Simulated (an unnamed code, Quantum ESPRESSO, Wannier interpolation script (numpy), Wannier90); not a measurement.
# Berry curvature and Hall response of free-standing triangular Os monolayer, spacing 2.904 A

Wanted: a Wannier model of free-standing triangular Os monolayer, spacing 2.904 A with spin–orbit coupling, checked against the run, and its Hall response.

Method: PBE, plane waves, spinors with spin–orbit coupling; Wannier interpolation on the unnamed code's states.

## 1. The starting structure

The cell holds 1 atom: 1 Os. Its edges and angles: a = 2.904 Å, b = 2.904 Å, c = 14.000 Å, α = 90.0°, β = 90.0°, γ = 120.0°. model lattice. Vacuum lies along c.

As a file:

```cif
data_structure
_symmetry_space_group_name_H-M 'P 1'
_symmetry_Int_Tables_number 1
_cell_length_a 2.9040
_cell_length_b 2.9040
_cell_length_c 14.0000
_cell_angle_alpha 90.000
_cell_angle_beta 90.000
_cell_angle_gamma 120.000
_cell_volume 102.25
loop_
_atom_site_label
_atom_site_type_symbol
_atom_site_fract_x
_atom_site_fract_y
_atom_site_fract_z
_atom_site_occupancy
Os1 Os 0.00000 0.00000 0.50000 1
```

 

## 2. SCF on spinors

Without spin–orbit coupling the anomalous Hall conductivity of a collinear magnet vanishes, so the run uses two-component states. It also sets the energy scale for the windows of the Wannier step. With the coupling on, the direction of the moments lowers the symmetry and decides which components may be finite. A path through the zone is solved too, as a test for the model.

Starting order: parallel moments, majority spin along (0.00, 0.00, 1.00).

The input, input.yaml:

```yaml
crystal:
  lattice:
    - [2.904, 0.0, 0.0]
    - [-1.452, 2.514938, 0.0]
    - [0.0, 0.0, 14.0]
  atoms:
    - { symbol: Os, position: [0.0, 0.0, 0.5], spin: 1.0, spin_axis: [0.0, 0.0, 1.0] }
kpoints:
  mp_grid: { grid: [8, 8, 1] }
  band_path:
    path:
      - [0.0, 0.0, 0.0]
      - [0.499999983, 2.26e-08, 0.0]
      - [0.333333322, 0.3333333672, 0.0]
      - [0.0, 0.0, 0.0]
    npoints: 15
scf:
  occupations: { method: fermi_dirac, width: 0.05 }
  n_extra_bands: 12
  max_iter: 120
hamiltonian:
  xc: pbe
  pseudopotentials: { kind: nc_fr }
magnetization:
  noncollinear: true
  spin_orbit: true
basis:
  ecutwfc: 810.0
output:
  write_bands: true
  eigenvalues: true
checkpoint:
  write: ck
```

Run with:

```bash
$ dft run input.yaml --threads 2 --pin off --max-ram 6144MiB --backend cpu --events-out ev --progress --plain --runs-dir out
```

Numbers of over 12 decimals in the logs are rounded to 6 here.

What it wrote:

```text
Warning: basis.ecutwfc = 810 eV is below the records' recommended 1006.821291 eV, and the density's cutoff is lower with it unless basis.ecutrho_ratio is high enough to keep the records' density cutoff: compare with a run at a higher cutoff
scf.n_extra_bands = 12 over 16 filled bands (N_el = 16.0): the run solves 28 bands
Engine: dft, aarch64-unknown-linux-gnu
Pseudopotentials: kind: nc_fr
Pseudopotential: Os, nc_fr, valence charge 16, recommended cutoff 1006.821291 eV (normal), Os.nc_fr.paw (PseudoDojo's, or run here from an input of PseudoDojo's: the run reads no file of this project's for it)
Functional definition: PBE
  parameter kappa = 0.804
  parameter beta = 0.066725
  exchange = pbe_x(kappa = kappa, mu = beta*pi^2/3)
  correlation = pbe_c(beta = beta)
Crystal: 1 atoms, lattice volume = 102.247 Å³
Basis set: ecut = 810 eV, 5357 PW (Γ)
Bands: 28, of which v1, the nominal top of the filled ones, is band 16 counted from 1 (15 counted from 0)
Symmetry: 12 space group operations + 12 with time reversal
Magnetic group: BNS 191.240 (UNI 1470), of the structure as read, at distance tolerance 4.7e-5 Å
k-points: 10 of 64 (time reversal used)
Projection manifold: j_resolved (fully-relativistic pseudo-atomic orbitals)
Non-local potential: Os, projectors of the file, l = 0: 2, l = 1: 4, l = 2: 4, l = 3: 4
Initial density: superposition of atomic densities (neutral atoms: chi_scale 0, normalization atom)
Starting moments: Σ|m| = 1 μB on 1 of 1 site
Initial wavefunctions: pseudopotential atomic-orbital guess
Functional: x = pbe(κ = 0.804, μ = 0.219515), c = pbe(β = 0.066725)
iter 1 solved again at ethr=1.81e-3 eV; its pass at ethr=3.10e-3 eV (dr2=2.90e-1 eV) is discarded
SCF iter   1: F=—  HF=-2755.053741 eV  |F-HF|=—  |Δ(HF+E_count)|=         —  Δρ=2.09e-2  dr2=3.13e-1  dr2_m=1.04e-1  ethr=1.81e-3  |M|=1.00e0 ∫|m|=1.01e0 μB  |m|>n=1.4e-1 m-floor=1.4e-1 τ_xc=0.0e0 mc-row=1.4e-1  β_m=0.30  ⟨swp⟩=2.2  Hψ=2309  notcnv=0
preconditioner: auto → none  [metal: Δε(μ)=0.103 eV  Ē_g=7.870 eV  σ=0.050 eV  W_gap=0.43  n_scr=8 (ndim 8)  ℏωp=10.4 eV  f_vac=0.672  D(μ)=1.83/eV (n_scr^D=8)  sad-step TF]
SCF iter   2: F=—  HF=-2755.034036 eV  |F-HF|=—  |Δ(HF+E_count)|=   1.97e-2  Δρ=1.49e-2  dr2=1.43e-1  dr2_m=5.61e-2  ethr=1.81e-3  |M|=1.13e0 ∫|m|=1.14e0 μB  |m|>n=6.5e-2 m-floor=6.5e-2 τ_xc=2.9e-3 mc-row=6.5e-2 uncertified=12  β_m=1.00  ⟨swp⟩=1.8  Hψ=320  notcnv=0
SCF iter   3: F=—  HF=-2755.056871 eV  |F-HF|=—  |Δ(HF+E_count)|=   2.28e-2  Δρ=8.33e-3  dr2=1.54e-2  dr2_m=2.59e-2  ethr=8.93e-4  |M|=1.34e0 ∫|m|=1.36e0 μB  |m|>n=5.5e-3 m-floor=5.5e-3 τ_xc=9.3e-3 mc-row=5.5e-3 uncertified=2342  β_m=1.00  ⟨swp⟩=2.8  Hψ=548  notcnv=0  defer=2
SCF iter   4: F=—  HF=-2755.082985 eV  |F-HF|=—  |Δ(HF+E_count)|=   2.61e-2  Δρ=5.92e-3  dr2=1.59e-3  dr2_m=1.64e-2  ethr=9.60e-5  |M|=1.50e0 ∫|m|=1.53e0 μB  |m|>n=0.0e0 m-floor=0.0e0 τ_xc=2.0e-2 mc-row=0.0e0 uncertified=18284  β_m=1.00  ⟨swp⟩=2.8  Hψ=556  notcnv=0  defer=49
SCF iter   5: F=—  HF=-2755.098486 eV  |F-HF|=—  |Δ(HF+E_count)|=   1.55e-2  Δρ=4.56e-3  dr2=2.14e-3  dr2_m=1.07e-2  ethr=9.94e-6  |M|=1.62e0 ∫|m|=1.65e0 μB  |m|>n=2.1e-4 m-floor=2.1e-4 τ_xc=3.2e-2 mc-row=2.1e-4 uncertified=16745  β_m=1.00  ⟨swp⟩=2.8  Hψ=523  notcnv=0  defer=49
SCF iter   6: F=—  HF=-2755.106919 eV  |F-HF|=—  |Δ(HF+E_count)|=   8.43e-3  Δρ=2.95e-3  dr2=2.31e-3  dr2_m=6.09e-3  ethr=9.94e-6  |M|=1.70e0 ∫|m|=1.73e0 μB  |m|>n=1.7e-3 m-floor=1.7e-3 τ_xc=4.3e-2 mc-row=1.7e-3 uncertified=19080  β_m=1.00  ⟨swp⟩=2.3  Hψ=422  notcnv=0  defer=47
SCF iter   7: F=—  HF=-2755.156742 eV  |F-HF|=—  |Δ(HF+E_count)|=   4.98e-2  Δρ=1.25e-2  dr2=1.63e-1  dr2_m=1.08e-2  ethr=9.94e-6  |M|=1.54e0 ∫|m|=1.59e0 μB  |m|>n=1.2e-1 m-floor=1.2e-1 τ_xc=5.3e-2 mc-row=1.2e-1 uncertified=26182  β_m=0.30  ⟨swp⟩=4.5  Hψ=774  notcnv=0  defer=47
SCF iter   8: F=—  HF=-2755.110831 eV  |F-HF|=—  |Δ(HF+E_count)|=   4.59e-2  Δρ=2.10e-3  dr2=1.61e-4  dr2_m=3.02e-3  ethr=9.94e-6  |M|=1.69e0 ∫|m|=1.73e0 μB  |m|>n=1.1e-1 m-floor=2.0e-1 τ_xc=6.3e-2 mc-row=2.0e-1 uncertified=17682  β_m=1.00  ⟨swp⟩=3.7  Hψ=849  notcnv=0  defer=46
SCF iter   9: F=—  HF=-2755.113624 eV  |F-HF|=—  |Δ(HF+E_count)|=   2.79e-3  Δρ=1.68e-3  dr2=1.10e-4  dr2_m=1.92e-3  ethr=1.01e-6  |M|=1.73e0 ∫|m|=1.77e0 μB  |m|>n=7.7e-2 m-floor=1.4e-1 τ_xc=7.3e-2 mc-row=1.4e-1 uncertified=17820  β_m=1.00  ⟨swp⟩=2.5  Hψ=429  notcnv=0  defer=46
SCF iter  10: F=—  HF=-2755.115101 eV  |F-HF|=—  |Δ(HF+E_count)|=   1.48e-3  Δρ=1.37e-3  dr2=2.65e-4  dr2_m=1.12e-3  ethr=6.86e-7  |M|=1.76e0 ∫|m|=1.80e0 μB  |m|>n=6.2e-2 m-floor=1.1e-1 τ_xc=7.5e-2 mc-row=1.1e-1 uncertified=19430  β_m=1.00  ⟨swp⟩=2.7  Hψ=494  notcnv=0  defer=46
SCF iter  11: F=—  HF=-2755.115795 eV  |F-HF|=—  |Δ(HF+E_count)|=   6.94e-4  Δρ=1.14e-3  dr2=2.13e-5  dr2_m=6.58e-4  ethr=6.86e-7  |M|=1.77e0 ∫|m|=1.81e0 μB  |m|>n=3.7e-2 m-floor=6.3e-2 τ_xc=7.9e-2 mc-row=6.3e-2 uncertified=22352  β_m=1.00  ⟨swp⟩=2.1  Hψ=377  notcnv=0  defer=46
SCF iter  12: F=—  HF=-2755.116288 eV  |F-HF|=—  |Δ(HF+E_count)|=   4.92e-4  Δρ=9.43e-4  dr2=2.14e-5  dr2_m=4.32e-4  ethr=1.33e-7  |M|=1.78e0 ∫|m|=1.82e0 μB  |m|>n=2.0e-2 m-floor=3.4e-2 τ_xc=8.1e-2 mc-row=3.4e-2 uncertified=23362  β_m=0.30  ⟨swp⟩=3.1  Hψ=493  notcnv=0  defer=46
Mixer restart at iter 12: flushing history
spin-set hold released at iteration 12 (site moments contracting): the magnetisation degrees of freedom join the quasi-Newton model from the next iteration; the mixer history was flushed
SCF iter  13: F=—  HF=-2755.116541 eV  |F-HF|=—  |Δ(HF+E_count)|=   2.53e-4  Δρ=7.83e-4  dr2=2.50e-6  dr2_m=2.95e-4  ethr=1.33e-7  |M|=1.78e0 ∫|m|=1.82e0 μB  |m|>n=6.3e-3 m-floor=7.4e-3 τ_xc=8.3e-2 mc-row=7.4e-3 uncertified=23872  β_m=0.56  ⟨swp⟩=2.0  Hψ=374  notcnv=0  defer=46
SCF iter  14: F=—  HF=-2755.117061 eV  |F-HF|=—  |Δ(HF+E_count)|=   5.20e-4  Δρ=2.24e-4  dr2=4.28e-5  dr2_m=2.71e-5  ethr=1.56e-8  |M|=1.78e0 ∫|m|=1.83e0 μB  |m|>n=0.0e0 m-floor=0.0e0 τ_xc=9.1e-2 mc-row=0.0e0 uncertified=160  β_m=0.54  ⟨swp⟩=4.2  Hψ=677  notcnv=0  defer=46
SCF iter  15: F=—  HF=-2755.117091 eV  |F-HF|=—  |Δ(HF+E_count)|=   3.03e-5  Δρ=4.79e-5  dr2=8.34e-7  dr2_m=3.42e-7  ethr=1.56e-8  |M|=1.78e0 ∫|m|=1.83e0 μB  |m|>n=0.0e0 m-floor=0.0e0 τ_xc=9.4e-2 mc-row=0.0e0 uncertified=17378  β_m=0.60  ⟨swp⟩=3.7  Hψ=613  notcnv=0  defer=46
SCF iter  16: F=—  HF=-2755.117092 eV  |F-HF|=—  |Δ(HF+E_count)|=   2.15e-7  Δρ=1.33e-5  dr2=3.08e-8  dr2_m=1.01e-7  ethr=6.25e-10  |M|=1.78e0 ∫|m|=1.83e0 μB  |m|>n=0.0e0 m-floor=0.0e0 τ_xc=9.4e-2 mc-row=0.0e0 uncertified=8612  β_m=0.80  ⟨swp⟩=10.7  Hψ=1777  notcnv=0
SCF iter  17: F=—  HF=-2755.117092 eV  |F-HF|=—  |Δ(HF+E_count)|=   1.26e-7  Δρ=4.48e-6  dr2=3.93e-9  dr2_m=9.67e-9  ethr=1.92e-10  |M|=1.78e0 ∫|m|=1.83e0 μB  |m|>n=0.0e0 m-floor=0.0e0 τ_xc=9.4e-2 mc-row=0.0e0  β_m=0.90  ⟨swp⟩=5.4  Hψ=913  notcnv=0
SCF iter  18: F=-2755.117092 eV  HF=-2755.117092 eV  |F-HF|=2.50e-11  |Δ(HF+E_count)|=   1.17e-8  Δρ=1.76e-6  dr2=6.66e-10  dr2_m=7.37e-10  ethr=2.45e-11  |M|=1.78e0 ∫|m|=1.83e0 μB  |m|>n=0.0e0 m-floor=0.0e0 τ_xc=9.4e-2 mc-row=0.0e0  ⟨swp⟩=5.2  Hψ=909  notcnv=0
SCF 1 converged in 18 iterations: F = -2755.117092 eV  dr2 = 6.66e-10
NSCF: frozen V_eff on 46 k-points
SCF converged after 18 iterations
Magnetization: |M| = 1.7801 μB,  M = (-0.0000, +0.0000, +1.7801) μB
Absolute magnetization: 1.8311 μB (∫|m|)
  site 0: m = (-0.0000, +0.0000, +1.4473) μB, |m| = 1.4473 μB  (R = 1.20 Å)
Free energy (F): -2755.117092 eV
Harris-Foulkes:  -2755.117092 eV  (|F-HF|=2.50e-11)
Internal energy: -2755.111386 eV  (E = F + TS)
E sigma→0 (E₀):  -2755.114239 eV
Entropy (-TS):   -0.005705 eV (-5.705 meV/atom)
Fermi energy:    -1.053063 eV
--- Per-component energies (eV) ---
  E_band       = -478.992466
  E_kinetic    = 756.396970
  E_local      = -7249.861094  (includes V_loc(G=0)·N_el)
  E_nonlocal   = 147.713465
  E_hartree    = 3123.065122
  E_xc         = -558.125890
  E_vxc        = -379.370552  (∫ρ·V_xc dr)
  E_ewald      = 1025.700040
  E_smearing   = -0.005705  (= −TS)
  E_closure    = 0.000000  (closes the sum)
  Σ components = -2755.117092   (vs F -2755.117092, Δ=0.00e0)
--- Band table (eV; the first three rows and the last of 10) ---
  k-point 0: bands = [... 12 lower, -2.4519, -2.2788, -2.1981, -1.5211, -0.6443, -0.3793, -0.1477, 0.2250, ... 8 higher]
  k-point 1: bands = [... 12 lower, -2.5351, -2.2926, -2.1076, -1.4342, -1.3101, -0.8655, -0.5764, 0.4145, ... 8 higher]
  k-point 2: bands = [... 12 lower, -2.8422, -2.5923, -1.9490, -1.4526, -1.1349, -0.6963, -0.2556, 0.1945, ... 8 higher]
  k-point 9: bands = [... 12 lower, -2.5389, -2.3936, -1.9092, -1.7240, -1.3451, -0.0966, 4.1938, 4.9480, ... 8 higher]
```

Run time: 42 s. Hardware: 2 threads of Arm Neoverse V2, shared host; peak memory 0.64 GiB; 83 s of CPU time.

This step gave:

```
Fermi energy  : -1.053 eV
magnetization : 1.780 μB
```

Spin moment about the atom, smooth weight 0.5 Å wide by atom:

```
atom  x (μB)  y (μB)  z (μB)  size
 Os1    0.00    0.00    1.21  1.21
```

The run ends ferromagnetic, in the typed pattern.

The cutoff lies under the one recommended for these potentials, to save time; total energies need not be converged at it.

## 3. Overlaps and projections

The dense sums are done on a tight-binding model made from this coarse mesh. The frozen window covers the Fermi energy, where the model has to be best; the outer window reaches high to give the trial orbitals states to project on.

Trial orbitals: Os 6s, Os 6p and Os 5d (18 spinor functions). The windows are counted from the Fermi energy of the run before: outer to 38.0 eV above it, frozen to 3.0 eV.

input.yaml, the sections that differ from step 2:

```yaml
kpoints:
  mp_grid: { grid: [8, 8, 1] }
checkpoint:
  read: ck
  post_process_only: true
output:
  wannier:
    kmesh: [5, 5, 1]
    projections:
      - { species: Os, l: s, shell: 6 }
      - { species: Os, l: p, shell: 6 }
      - { species: Os, l: d, shell: 5 }
    seedname: w
    disentanglement:
      window: [-7.58, 36.95]
      frozen_window: [-7.58, 1.95]
      conv_tol: 1.0e-07
      mix: 1.0
    minimise: true
    conv_tol: 1.0e-05
    max_iter: 1500
    write_tb: true
    ahc: { kmesh: [20, 20, 1], sigma_tolerance_s_per_cm: 10.0 }
# crystal, scf, hamiltonian, magnetization, basis: as in step 2
```

What it wrote:

```text
[...]
Os: the file doesn't list 6p, so it is added from the neutral free atom
[...]
Crystal: 1 atoms, lattice volume = 102.247 Å³
Basis set: ecut = 810 eV, 5357 PW (Γ)
Bands: 28, of which v1, the nominal top of the filled ones, is band 16 counted from 1 (15 counted from 0)
Symmetry: 12 space group operations + 12 with time reversal
[...]
k-points: 10 of 64 (time reversal used)
Projection manifold: j_resolved (fully-relativistic pseudo-atomic orbitals)
[...]
Stability of the state it starts from, as read at its close in the noncollinear treatment: not read negative (Ritz values of 1 − χ₀K, real part plus size of imaginary part, from 0.58 to 0.59, by its mixing steps under the symmetry group of the SCF that read it)
Starting moments: Σ|m| = 1 μB on 1 of 1 site; this step starts from the density that it was given
[...]
NSCF: frozen V_eff on 10 k-points
SCF 1: post-processed at a frozen density
[...]
the Wannier pass solved 7 of the 25 points of its mesh, and has the states at the others by symmetry: states obtained by the crystal's operations at points that were solved too leave a residual of 2.58e-13 eV (read by the count's bands and the next), within 1.11e-5 eV
[...]
post-processed at a frozen density (a non-self-consistent diagonalisation pass)
Frozen density: held to its close (this run's Kohn–Sham map moves it by 1.002 times the closing residual that it is held to, a close tighter than 2.5e-8 e/Å³ being held as that figure; up to 4 times is held)
Magnetization: |M| = 1.7801 μB,  M = (-0.0000, -0.0000, +1.7801) μB
Absolute magnetization: 1.8311 μB (∫|m|)
  site 0: m = (-0.0000, +0.0000, +1.4473) μB, |m| = 1.4473 μB  (R = 1.20 Å)
Free energy (F): -2755.117092 eV
[...]
Internal energy: -2755.111386 eV  (E = F + TS)
E sigma→0 (E₀):  -2755.114239 eV
Entropy (-TS):   -0.005705 eV (-5.705 meV/atom)
Fermi energy:    -1.053063 eV
[...]
--- Band table (eV; the first three rows and the last of 10) ---
  k-point 0: bands = [... 12 lower, -2.4519, -2.2788, -2.1981, -1.5211, -0.6443, -0.3793, -0.1477, 0.2250, ... 8 higher]
  k-point 1: bands = [... 12 lower, -2.5351, -2.2926, -2.1076, -1.4342, -1.3101, -0.8655, -0.5764, 0.4145, ... 8 higher]
  k-point 2: bands = [... 12 lower, -2.8422, -2.5923, -1.9490, -1.4526, -1.1349, -0.6963, -0.2556, 0.1945, ... 8 higher]
  k-point 9: bands = [... 12 lower, -2.5389, -2.3936, -1.9092, -1.7240, -1.3451, -0.0966, 4.1938, 4.9480, ... 8 higher]
Wannier search: line search 1 of at most 1500: gauge-dependent spread (as the search counts it) 11.1586231 Å², largest recent change 2.3e0 Å² and fall left 7.3e-2 Å² against conv_tol 1.0e-5 Å², 0 stops escaped
WARN: <dir> by an estimate from the overlaps, the levels of the selected subspace lie 0.025 eV from the frozen bands on average, midway between mesh points. Up to 0.02 eV counts as a good interpolation. More projections, another frozen window or a finer output.wannier.kmesh can bring them closer
WARN: <dir> 116 periodic images of 116 elements of H(R) lie 4.88e-4 to 1.95e-3 Å beyond their element's nearest image, near the 9.77e-4 Å window within which an element is shared among its images; whether they share it moves the interpolated H(k) by 8.1e-3 eV (Frobenius norm, root mean square over the Brillouin zone); at the model's own mesh points H(k) does not change
```

It took 3.5 min on 2 threads; peak memory 1.6 GiB.

Numbers from this step:

```yaml
gauge_invariant_spread: 16.86 Å²
total_spread: 21.19 Å²
line_searches_of_the_spread: 47
subspace_iterations: 92
mean_miss_of_frozen_states_between_mesh_points: 0.02453 eV
```

w.ahc.toml

```text
mesh = [20, 20, 1]
sigma_tolerance_s_per_cm = 10.0
# the errors of sigma are of its sum over the zone: they say nothing of the Wannier model that is summed
dis_n_iter = 92
dis_converged = true
minimise_n_iter = 47
minimise_converged = true
minimise_end = "settled"
b_vectors_match_mmn = true
fermi_source = "both-meshes"

[[fermi]]
fermi_ev = -1.0163
sigma_source = "wannier-interpolation"
sigma_s_per_cm = [-0.0223, -0.0420, -310.7796]

[fermi.scan]
fermi_ev = -1.0163
bz_sum = "stratified"
sigma_s_per_cm = [-0.0223, -0.0420, -310.7796]
sigma_error_s_per_cm = [0.0217, 0.0212, 1.5491]
stratified_sigma_s_per_cm = [-0.0223, -0.0420, -310.7796]
stratified_standard_error_s_per_cm = [0.0217, 0.0212, 1.5491]
near_crossing_error_s_per_cm = 1.0267
filled_states_min_max = [6, 10]
cells_refined = 0

[fermi.scan.terms_ang2]
omega_bar = [0.0000, -0.0000, -0.0019]
d_a = [0.0000, 0.0001, 0.0097]
d_d = [0.0000, 0.0000, 1.2976]
```

(Continued in part 2 of 2.)

[Logs and program files are shortened in this print: banners, set-up blocks, solver, clock and traceback lines can be left out without a mark of their own.]

[Logs are printed without paths, hosts, clocks, repeated set-up lines and the standing remarks that a program may print on its own settings, such as how far it seeks lower states.]

[Hosts, paths, dates, database ids (printed as entryN), source tags and the programs' standing remarks are cut or masked in the printed files.]

[Where a cell is said to come from a database of computed structures, the database is the Materials Project.]

[Lattice constants of own cells that a recipe calls measured were typed without a cited source.]

[This study's Quantum ESPRESSO runs used version 7.5.]
